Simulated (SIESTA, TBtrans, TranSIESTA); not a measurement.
**Transport through 5 layers of Au in Ag(111), on the host's in-plane sites**

How does 5 layers of Au in Ag(111), on the host's in-plane sites carry current as the voltage rises? The current runs along the third cell vector; the first and last atoms are layers of the leads.

Calculated with SIESTA 5.4.2, TranSIESTA 5.4.2 and TBtrans 5.4.2; LDA, numerical atomic orbitals (SZP), PseudoDojo norm-conserving files converted to PSML; Green functions with half-infinite leads, in the first sound run; inputs show where later runs differ.

Report form: the programs' logs are mostly left out.

## (1) Starting point

The cell holds 18 atoms: 13 Ag and 5 Au. Cell: a = 2.934 Å, b = 2.934 Å, c = 43.302 Å, α = 90.0°, β = 90.0°, γ = 60.0°. Regions: left electrode layer, 3 atoms (3 Ag); scattering region, 12 atoms (7 Ag and 5 Au); right electrode layer, 3 atoms (3 Ag). The structure's axis is c.

As a file:

```xyz
18
Lattice="2.9345 0.0000 0.0000 1.4672 2.5413 0.0000 0.0000 0.0000 43.3021" Properties=species:S:1:pos:R:3 pbc="T T T"
Ag    0.0000    0.0000    1.1980
Ag    1.4672    0.8471    3.5940
Ag    2.9345    1.6942    5.9900
Ag    0.0000    0.0000    8.3860
Ag    1.4672    0.8471   10.7820
Ag    2.9345    1.6942   13.1780
Au    0.0000    0.0000   15.5914
Au    1.4672    0.8471   18.0222
Au    2.9345    1.6942   20.4531
Au    0.0000    0.0000   22.8839
Au    1.4672    0.8471   25.3147
Ag    2.9345    1.6942   27.7281
Ag    0.0000    0.0000   30.1241
Ag    1.4672    0.8471   32.5201
Ag    2.9345    1.6942   34.9161
Ag    0.0000    0.0000   37.3121
Ag    1.4672    0.8471   39.7081
Ag    2.9345    1.6942   42.1041
```

## (2) Bulk run of the lead

First the electrode alone: a periodic run of one principal layer, saved for the self-energies. Its Fermi level is the reference for all that follows.

ELEC.fdf

```
SystemLabel ELEC
NumberOfAtoms 3
NumberOfSpecies 2
%block ChemicalSpeciesLabel
  1 47 Ag
  2 79 Au
%endblock ChemicalSpeciesLabel
LatticeConstant 1.0 Ang
%block LatticeVectors
  2.934493 0.000000 0.000000
  1.467247 2.541346 0.000000
  0.000000 0.000000 7.188011
%endblock LatticeVectors
AtomicCoordinatesFormat Ang
%block AtomicCoordinatesAndAtomicSpecies
  0.000000 0.000000 1.198002 1
  1.467247 0.847115 3.594005 1
  2.934493 1.694230 5.990009 1
%endblock AtomicCoordinatesAndAtomicSpecies
XC.Functional LDA
XC.Authors PW92
PAO.BasisSize SZP
PAO.EnergyShift 0.01 Ry
PAO.SplitNorm 0.15
Mesh.Cutoff 300 Ry
ElectronicTemperature 300 K
Spin non-polarized
MaxSCFIterations 200
SCF.MustConverge true
SCF.DM.Tolerance 0.0001
SCF.H.Tolerance 0.001 eV
SCF.Mixer.Method Pulay
SCF.Mixer.Weight 0.05
SCF.Mixer.History 10
WriteMullikenPop 1
%block kgrid.MonkhorstPack
  10 0 0 0.0
  0 10 0 0.0
  0 0 14 0.0
%endblock kgrid.MonkhorstPack
Diag.ParallelOverK true
TS.HS.Save true
TS.DE.Save true
```

The run is started by

```
OMP_NUM_THREADS=1 mpirun -n 4 siesta ELEC.fdf > main.lead.out
```

The job ended after 6.9 s (4 MPI ranks of Arm Neoverse V1, shared host; peak memory 0.66 GiB).

Numbers from this step:

| Item | Value |
| --- | --- |
| free energy | -12647.7407 eV |
| Fermi energy | -2.599 eV |
| orbitals | 39 |
| largest coupling past the next principal layer | 0 eV |

SIESTA lists orbital radii in bohr. The longest on the lead's atoms, 6.78 bohr, is 3.59 Å, so two such orbitals overlap up to 7.17 Å; the nearest atoms of layers two apart are 9.73 Å apart. The projectors of the pseudopotentials let the Hamiltonian reach a little farther than the overlap.

A principal layer may touch only the next one. The stored Hamiltonian has no element past the next layer.

## (3) Self-consistent junction, 0 V

This step: LDA, numerical atomic orbitals (SZP), PseudoDojo norm-conserving files converted to PSML; open system by non-equilibrium Green functions (TranSIESTA 5.4.2).

The scattering region is made self-consistent with the leads attached; the density comes from a contour in the complex plane, and the charge is free to flow in or out.

DEV.fdf

```
SystemLabel DEV
NumberOfAtoms 18
NumberOfSpecies 2
%block ChemicalSpeciesLabel
  1 47 Ag
  2 79 Au
%endblock ChemicalSpeciesLabel
LatticeConstant 1.0 Ang
%block LatticeVectors
  2.934493 0.000000 0.000000
  1.467247 2.541346 0.000000
  0.000000 0.000000 43.302106
%endblock LatticeVectors
AtomicCoordinatesFormat Ang
%block AtomicCoordinatesAndAtomicSpecies
  0.000000 0.000000 1.198002 1
  1.467247 0.847115 3.594005 1
  2.934493 1.694230 5.990009 1
  0.000000 0.000000 8.386013 1
  1.467247 0.847115 10.782016 1
  2.934493 1.694230 13.178020 1
  0.000000 0.000000 15.591428 2
  1.467247 0.847115 18.022239 2
  2.934493 1.694230 20.453051 2
  0.000000 0.000000 22.883863 2
  1.467247 0.847115 25.314675 2
  2.934493 1.694230 27.728083 1
  0.000000 0.000000 30.124086 1
  1.467247 0.847115 32.520090 1
  2.934493 1.694230 34.916094 1
  0.000000 0.000000 37.312097 1
  1.467247 0.847115 39.708101 1
  2.934493 1.694230 42.104104 1
%endblock AtomicCoordinatesAndAtomicSpecies
XC.Functional LDA
XC.Authors PW92
PAO.BasisSize SZP
PAO.EnergyShift 0.01 Ry
PAO.SplitNorm 0.15
Mesh.Cutoff 300 Ry
ElectronicTemperature 300 K
Spin non-polarized
MaxSCFIterations 200
SCF.MustConverge true
SCF.DM.Tolerance 0.002
SCF.H.Tolerance 0.03 eV
TS.SCF.DM.Tolerance 0.0001
TS.SCF.H.Tolerance 2.205e-04 Ry
SCF.Mixer.Method Pulay
SCF.Mixer.Weight 0.05
SCF.Mixer.History 10
WriteMullikenPop 1
%block kgrid.MonkhorstPack
  10 0 0 0.0
  0 10 0 0.0
  0 0 2 0.0
%endblock kgrid.MonkhorstPack
%block TS.Elecs
  Left
  Right
%endblock TS.Elecs
%block TS.Elec.Left
  HS ELEC.TSHS
  DM-init bulk
  chemical-potential Left
  semi-inf-direction -A3
  electrode-position 1
  bulk true
  Eta 0.0001 eV
  Out-of-core true
  tbt.Out-of-core false
%endblock TS.Elec.Left
%block TS.Elec.Right
  HS ELEC.TSHS
  DM-init bulk
  chemical-potential Right
  semi-inf-direction +A3
  electrode-position end -1
  bulk true
  Eta 0.0001 eV
  Out-of-core true
  tbt.Out-of-core false
%endblock TS.Elec.Right
%block TS.ChemPots
  Left
  Right
%endblock TS.ChemPots
%block TS.ChemPot.Left
  mu V/2
  contour.eq
    begin
      C-Left
      T-Left
    end
%endblock TS.ChemPot.Left
%block TS.Contour.C-Left
  part circle
  from -130.0 eV + V/2 to -10 kT + V/2
  points 40
  method g-legendre
%endblock TS.Contour.C-Left
%block TS.Contour.T-Left
  part tail
  from prev to inf
  points 10
  method g-fermi
%endblock TS.Contour.T-Left
%block TS.ChemPot.Right
  mu -V/2
  contour.eq
    begin
      C-Right
      T-Right
    end
%endblock TS.ChemPot.Right
%block TS.Contour.C-Right
  part circle
  from -130.0 eV - V/2 to -10 kT - V/2
  points 40
  method g-legendre
%endblock TS.Contour.C-Right
%block TS.Contour.T-Right
  part tail
  from prev to inf
  points 10
  method g-fermi
%endblock TS.Contour.T-Right
TS.Elecs.Neglect.Principal true
TS.Contours.Eq.Pole 2.5 eV
%block TS.Contours.nEq
  neq
%endblock TS.Contours.nEq
%block TS.Contour.nEq.neq
  part line
  from -|V|/2 - 5 kT to |V|/2 + 5 kT
  delta 0.02 eV
  method mid-rule
%endblock TS.Contour.nEq.neq
Diag.ParallelOverK true
SaveElectrostaticPotential true
DM.UseSaveDM true
SolutionMethod transiesta
TS.Voltage 0 eV
TS.SCF.dQ.Converge false
TS.Contours.nEq.Eta 0.005 eV
```

The run is started by

```
OMP_NUM_THREADS=1 mpirun -n 4 siesta DEV.fdf > main.scf0.out
```

It took 76 s on 4 MPI ranks; peak memory 0.86 GiB.

Numbers from this step:

```
orbitals                         : 234
excess charge of the open region : -0.0014 e
```

The open region is not held to a fixed charge; it ends 0.0014 electron under neutrality, which is small.

## (4) Transmission at zero bias

This step: LDA, numerical atomic orbitals (SZP), PseudoDojo norm-conserving files converted to PSML; open system by non-equilibrium Green functions (TBtrans 5.4.2).

With the Hamiltonian fixed, the transmission follows on an energy grid along the real axis; no further self-consistency is needed.

TBT.fdf

```
TS.Voltage 0 eV
%block TBT.k
  18 0 0 0.0
  0 18 0 0.0
  0 0 1 0.0
%endblock TBT.k
%block TBT.Contour.line
  from -1.02 eV to 1.02 eV
  delta 0.04 eV
  method mid-rule
%endblock TBT.Contour.line
TBT.T.Bulk true
TBT.DOS.Gf true
TBT.T.Eig 0
TBT.Elecs.Eta 0.0001 eV
%include DEV.fdf
```

The run is started by

```
OMP_NUM_THREADS=1 mpirun -n 4 tbtrans TBT.fdf > main.tbt0.out
```

Wall time 23 s (4 MPI ranks); peak memory 0.17 GiB.

This step gave:

- transmission at the Fermi level: 0.7774
- open channels of the lead: 0.8238
- conductance: 0.7766 G₀
- conductance per area: 8.07e14 S/m²

One spin. Table of transmission by energy, zero at the Fermi level:

energy (eV), transmission and a bar from the least value:
```
   -1.000      0.624 
   -0.920      0.621 
   -0.880      0.625 
   -0.800      0.641 ###
   -0.720      0.648 ####
   -0.640      0.645 ###
   -0.600      0.643 ###
   -0.520      0.637 ##
   -0.440      0.634 ##
   -0.360      0.664 ######
   -0.320      0.680 ########
   -0.240      0.723 #############
   -0.160      0.763 ###################
   -0.120      0.769 ####################
   -0.040      0.777 #####################
    0.000      0.777 #####################
    0.040      0.777 #####################
    0.120      0.776 ####################
    0.160      0.776 ####################
    0.240      0.773 ####################
    0.320      0.770 ####################
    0.360      0.768 ###################
    0.440      0.758 ##################
    0.520      0.770 ####################
    0.600      0.767 ###################
    0.640      0.753 #################
    0.720      0.760 ##################
    0.800      0.803 ########################
    0.880      0.844 #############################
    0.920      0.848 ##############################
    1.000      0.847 ##############################
```

At the mean Fermi level; k in fractions of b1, b2. Transmission by k, the first 40 of 164 rows:

```
      k1         k2    weight         t
 -0.4444   1.45e-17  0.006173    0.8824
 -0.3889   2.33e-17  0.006173    0.9998
 -0.3333   3.21e-17  0.006173    0.9491
 -0.2778   1.97e-17  0.006173    0.9161
 -0.2222   7.24e-18  0.006173    0.9836
 -0.1667   1.60e-17  0.006173    0.9733
 -0.1111   3.62e-18  0.006173    0.9756
-0.05556   1.81e-18  0.006173    0.1094
       0          0  0.003086  1.76e-10
     0.5  -4.10e-17  0.003086    0.7966
 -0.4444    0.05556  0.006173    0.9809
 -0.3889    0.05556  0.006173    0.9635
 -0.3333    0.05556  0.006173    0.9923
 -0.2778    0.05556  0.006173    0.9233
 -0.2222    0.05556  0.006173    0.9343
 -0.1667    0.05556  0.006173    0.9998
 -0.1111    0.05556  0.006173    0.9497
-0.05556    0.05556  0.006173    0.9999
       0    0.05556  0.006173    0.1094
 0.05556    0.05556  0.006173    0.1094
  0.1111    0.05556  0.006173    0.9999
  0.1667    0.05556  0.006173    0.9497
  0.2222    0.05556  0.006173    0.9998
  0.2778    0.05556  0.006173    0.9344
  0.3333    0.05556  0.006173    0.9233
  0.3889    0.05556  0.006173    0.9923
  0.4444    0.05556  0.006173    0.9634
     0.5    0.05556  0.006173    0.9807
 -0.4444     0.1111  0.006173  1.54e-14
 -0.3889     0.1111  0.006173    0.9647
 -0.3333     0.1111  0.006173     0.965
 -0.2778     0.1111  0.006173    0.9877
 -0.2222     0.1111  0.006173    0.9108
 -0.1667     0.1111  0.006173    0.9486
 -0.1111     0.1111  0.006173     0.999
-0.05556     0.1111  0.006173    0.9497
       0     0.1111  0.006173    0.9756
 0.05556     0.1111  0.006173    0.9999
  0.1111     0.1111  0.006173    0.9756
  0.1667     0.1111  0.006173    0.9497
```

Mulliken DOS an atom, one spin over height of the atomic layer and energy from the Fermi level.

Ten even steps from '_' (0.080 states/eV) to '@' (0.207 states/eV), each cell a mean:
```
--======++++++====--==--
--==++**######**++======
++##%%%%##**##%%%%%%**==
%%@@**==--::--==**%%@@%%
====--::::::::::----++++
..::::::------::::::::::
..::::::::::::::::::::..
..::::::::::::::::::::..
::::::::::::::::::::::..
::::::----::----::::::::
::------==--==--------::
----==============--==--
======++******++====++==
--==++@@@@@@@@%%++====++
==####%%**++**%%####++--
%%%%==--::..::--++%%@@##
==--..__________..--++++
________________________
____..............______
__....::::::::::......__
......::------::........
......--======--........
```
Columns: height of the atomic layer (Å) from 8.39 to 34.9; rows upwards: energy from the Fermi level (eV) from -1 to 1.

One spin. Open channels of the lead against energy, zero at the Fermi level:

energy (eV), open channels of the lead and a bar from the least value:
```
   -1.000      0.651 
   -0.920      0.670 ##
   -0.800      0.670 ##
   -0.720      0.670 ##
   -0.600      0.670 ##
   -0.520      0.707 #######
   -0.440      0.744 ############
   -0.320      0.781 #################
   -0.240      0.818 ######################
   -0.160      0.824 #######################
   -0.040      0.824 #######################
    0.000      0.824 #######################
    0.040      0.805 ####################
    0.160      0.805 ####################
    0.240      0.805 ####################
    0.320      0.805 ####################
    0.440      0.805 ####################
    0.520      0.805 ####################
    0.600      0.824 #######################
    0.720      0.879 ##############################
    0.800      0.879 ##############################
    0.920      0.879 ##############################
    1.000      0.879 ##############################
```

One spin; device region. Density of states, device against energy, zero at the Fermi level; read off at these points:

energy (eV), density of states, device (states/eV) and a bar from the least value:
```
   -1.000       1.39 ##########
   -0.920       1.31 ########
   -0.800       1.23 #####
   -0.720       1.13 ###
   -0.600       1.04 
   -0.520       1.24 ######
   -0.440       1.57 ###############
   -0.360       2.05 ############################
   -0.320       1.91 ########################
   -0.240       2.02 ###########################
   -0.160       1.80 #####################
   -0.040       1.60 ################
    0.000       1.54 ##############
    0.040       1.47 ############
    0.160       1.37 #########
    0.240       1.33 ########
    0.320       1.30 #######
    0.440       1.32 ########
    0.520       1.34 ########
    0.600       1.45 ###########
    0.720       2.08 #############################
    0.760       2.12 ##############################
    0.800       2.04 ############################
    0.920       1.72 ###################
    1.000       1.61 ################
```

The conductance is 0.777 G0. By hand: With G0 = 2e²/h = 77.48 µS, G = 0.777 × 77.48 µS = 60.2 µS, a resistance of 16.6 kΩ a cell. Per area that is a resistance of 0.00124 Ω µm², or 0.0625 fΩ m² once the contact resistance of the lead's 0.8179 channels (thermal mean) is taken off.

## (5) Self-consistent junction under bias, bias 0.1 V

This step: LDA, numerical atomic orbitals (SZP), PseudoDojo norm-conserving files converted to PSML; open system by non-equilibrium Green functions (TranSIESTA 5.4.2).

The lower lead's level is set to +0.05 eV and the upper one's to -0.05 eV. The run starts from the density of the voltage before, since a large jump in bias often fails to converge.

Changes to DEV.fdf since step 3:

```diff
@@ -42,3 +42,3 @@
 Spin non-polarized
-MaxSCFIterations 200
+MaxSCFIterations 120
 SCF.MustConverge true
@@ -47,6 +47,6 @@
 TS.SCF.DM.Tolerance 0.0001
-TS.SCF.H.Tolerance 2.205e-04 Ry
+TS.SCF.H.Tolerance 3.675e-04 Ry
 SCF.Mixer.Method Pulay
 SCF.Mixer.Weight 0.05
-SCF.Mixer.History 10
+SCF.Mixer.History 4
 WriteMullikenPop 1
@@ -142,3 +142,3 @@
 SolutionMethod transiesta
-TS.Voltage 0 eV
+TS.Voltage 0.1 eV
 TS.SCF.dQ.Converge false
```

The run is started by

```
OMP_NUM_THREADS=1 mpirun -n 4 siesta DEV.fdf > main.scf0.1.out
```

The job ended after 81 s (4 MPI ranks; peak memory 0.83 GiB).

This step gave:

```yaml
excess_charge_of_the_open_region: -0.00142 e
```

Electrostatic, planar mean. The potential energy less that at 0 V, bias 0.1 V by z:

z (Å), potential energy less that at 0 V, bias 0.1 V (eV) and a bar from the least value:
```
        0     0.0500 ##############################
        1     0.0502 ##############################
        2     0.0504 ##############################
        3     0.0505 ##############################
        4     0.0507 ##############################
        5     0.0509 ##############################
        6     0.0511 ##############################
        7     0.0429 ############################
        8     0.0211 #####################
        9     0.0118 ##################
       10     0.0107 ##################
       11     0.0094 ##################
       12     0.0064 #################
       13     0.0030 ################
       14     0.0011 ###############
       15     0.0014 ###############
       16     0.0028 ################
       17     0.0043 ################
       18     0.0052 #################
       19     0.0042 ################
       20     0.0029 ################
       21     0.0015 ###############
       22     0.0005 ###############
       23    -0.0001 ###############
       24     0.0009 ###############
       25    -0.0001 ###############
       26     0.0001 ###############
       27    -0.0005 ###############
       28    -0.0020 ##############
       29    -0.0023 ##############
       30    -0.0031 ##############
       31    -0.0060 #############
       32    -0.0103 ############
       33    -0.0108 ############
       34    -0.0107 ############
       35    -0.0165 ##########
       36    -0.0372 ####
       37    -0.0514 
       38    -0.0513 
       39    -0.0511 
       40    -0.0509 
       41    -0.0507 
       42    -0.0505 
       43    -0.0503
```

The open region is not held to a fixed charge; it ends 0.0014 electron under neutrality, which is small. Over a third of the bias falls in the electrode layers or within 2 Å of them; a longer scattering region was not tried.

## (6) Transmission and current under bias, bias 0.1 V

This step: LDA, numerical atomic orbitals (SZP), PseudoDojo norm-conserving files converted to PSML; open system by non-equilibrium Green functions (TBtrans 5.4.2).

The transmission is formed anew from the Hamiltonian under bias, and the current is its integral weighted by the difference of the leads' Fermi functions.

Changes to TBT.fdf since step 4:

```diff
@@ -1,2 +1,2 @@
-TS.Voltage 0 eV
+TS.Voltage 0.1 eV
 %block TBT.k
```

The run is started by

```
OMP_NUM_THREADS=1 mpirun -n 4 tbtrans TBT.fdf > main.tbt0.1.out
```

Wall time 23 s (4 MPI ranks); peak memory 0.17 GiB.

Numbers from this step:

* transmission at the Fermi level: 0.7761
* current: 6.01e-6 A, both spins

One spin; bias 0.1 V. Table of transmission by energy, zero at the mean Fermi level:

```
energy (eV)  transmission
     -1.000         0.624
     -0.920         0.620
     -0.800         0.641
     -0.720         0.648
     -0.600         0.642
     -0.520         0.637
     -0.440         0.634
     -0.320         0.679
     -0.240         0.715
     -0.160         0.763
     -0.040         0.777
      0.000         0.776
      0.040         0.777
      0.160         0.776
      0.240         0.774
      0.320         0.771
      0.440         0.756
      0.520         0.767
      0.600         0.753
      0.720         0.760
      0.800         0.804
      0.920         0.848
      1.000         0.846
```

The current is 6.01 μA for both spins, so I/V is 0.776 G0. TBtrans prints one spin, half of that. By hand: Landauer's sum over the window from -0.05 to 0.05 eV: T at five even points is 0.777, 0.777, 0.776, 0.777, 0.777, Simpson's rule gives a mean of 0.777, and I ≈ 77.48 µS × 0.777 × 0.1 V = 6.02 μA, with sharp Fermi edges.

## (7) The open system under bias, bias 0.2 V

This step: LDA, numerical atomic orbitals (SZP), PseudoDojo norm-conserving files converted to PSML; open system by non-equilibrium Green functions (TranSIESTA 5.4.2).

The bias moves on to 0.2 V from the last converged density.

Changes to DEV.fdf since step 5:

```diff
@@ -142,3 +142,3 @@
 SolutionMethod transiesta
-TS.Voltage 0.1 eV
+TS.Voltage 0.2 eV
 TS.SCF.dQ.Converge false
```

The run is started by

```
OMP_NUM_THREADS=1 mpirun -n 4 siesta DEV.fdf > main.scf0.2.out
```

Run time: 82 s. Hardware: 4 MPI ranks; peak memory 0.83 GiB.

Electrostatic, planar mean. Potential energy less that at 0 V, bias 0.2 V against z:

```
z (Å)  potential energy less that at 0 V, bias 0.2 V (eV)
    0                                                 0.1
    2                                              0.0999
    4                                              0.0996
    6                                              0.0993
    8                                              0.0358
   10                                              0.0150
   12                                             0.00790
   14                                            -0.00340
   16                                            -0.00311
   18                                             0.00172
   20                                            -0.00178
   22                                            -0.00500
   24                                            -0.00368
   26                                            -0.00403
   28                                            -0.00785
   30                                             -0.0103
   32                                             -0.0193
   34                                             -0.0202
   36                                             -0.0737
   38                                              -0.101
   40                                              -0.101
   42                                              -0.100
```

The open region is not held to a fixed charge; it ends 0.0015 electron under neutrality, which is small. Over a third of the bias falls in the electrode layers or within 2 Å of them; a longer scattering region was not tried.

(Continued in part 2 of 2.)

[Logs are printed without paths, hosts, clocks, repeated set-up lines and the standing remarks that a program may print on its own settings, such as how far it seeks lower states.]

[Hosts, paths, dates, database ids (printed as entryN), source tags and the programs' standing remarks are cut or masked in the printed files.]
